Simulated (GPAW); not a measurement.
Records of electronic-structure calculations.

**wurtzite (ZnO)₁₋ₓ(CdO)ₓ at x = 0.125: the O K absorption edge**

The cell holds 16 atoms: 7 Zn, 8 O and 1 Cd. Its edges and angles: a = 6.603 Å, b = 5.718 Å, c = 5.289 Å, α = 90.0°, β = 90.0°, γ = 90.0°. 16-atom wurtzite cell, 1 of 8 Zn sites taken by Cd at random, lattice constants typed for the ends and interpolated (Vegard), atoms relaxed.

| Quantity | Value |
| --- | --- |
| method | X-ray absorption from dipole matrix elements to empty bands, plane-wave PAW PBE (and 2 further levels or steps) |
| program | GPAW 26.7.0 |
| settings of one run | absorber element O, edge K, core hole XCH, cutoff 500 eV, 3×3×3 k-mesh, smearing width 0.04 eV, charge keyword -1 e, hole distance 5.289 Å, k mesh spectrum 4×4×4, empty bands 104, core width tabulated 0.1559 eV |
| cost | 6 runs, 14 min in all on 4 MPI ranks of Arm Neoverse V2, shared host (the runs of this entry) |
| notes | The holes are only 5.3 Å apart, so the shape is probably not converged with cell size; no larger cell was run here. The mesh is coarse (0.30 Å⁻¹ between points), so small maxima may be mesh ripples. |
| absorber and edge | O K, atom 2 of the ground-state input (counted from 1) |
| surroundings | 3 Zn at 2.00 Å and 1 Cd at 2.23 Å (distorted tetrahedral) |
| highest intensity below 16 eV | 6.8 eV above the zero, height 2.90 |
| photon energy of the zero, with the added terms | 529.7 eV (raw 538.6 eV; uncertain by a few eV) |

The O K edge of atom 2, with 3 Zn at 2.00 Å and 1 Cd at 2.23 Å (distorted tetrahedral), has its highest intensity of the first 16 eV at 6.8 eV above the zero, near 537 eV in photon energy (uncertain by a few eV), 2.9 times the mean level of the first 20 eV (Gaussian full width 0.9 eV up to 4 eV, rising linearly to 3.5 eV at 25 eV). At the O K edge of atom 2 polarisation matters most near 7.1 eV, where the curves differ by 2.1 on this scale.

[Hosts, paths, dates, database ids (printed as entryN), source tags and the programs' standing remarks are cut or masked in the printed files.]

[Lists of maxima count a maximum above −3 eV only where it reaches 4 % of the highest in the window and stands out from its surroundings by 2 % of it (1.5 % where it reaches 55 %); shoulders and weaker maxima are passed over, and of the rest the first, up to two pre-edge ones and the few strongest are named.]
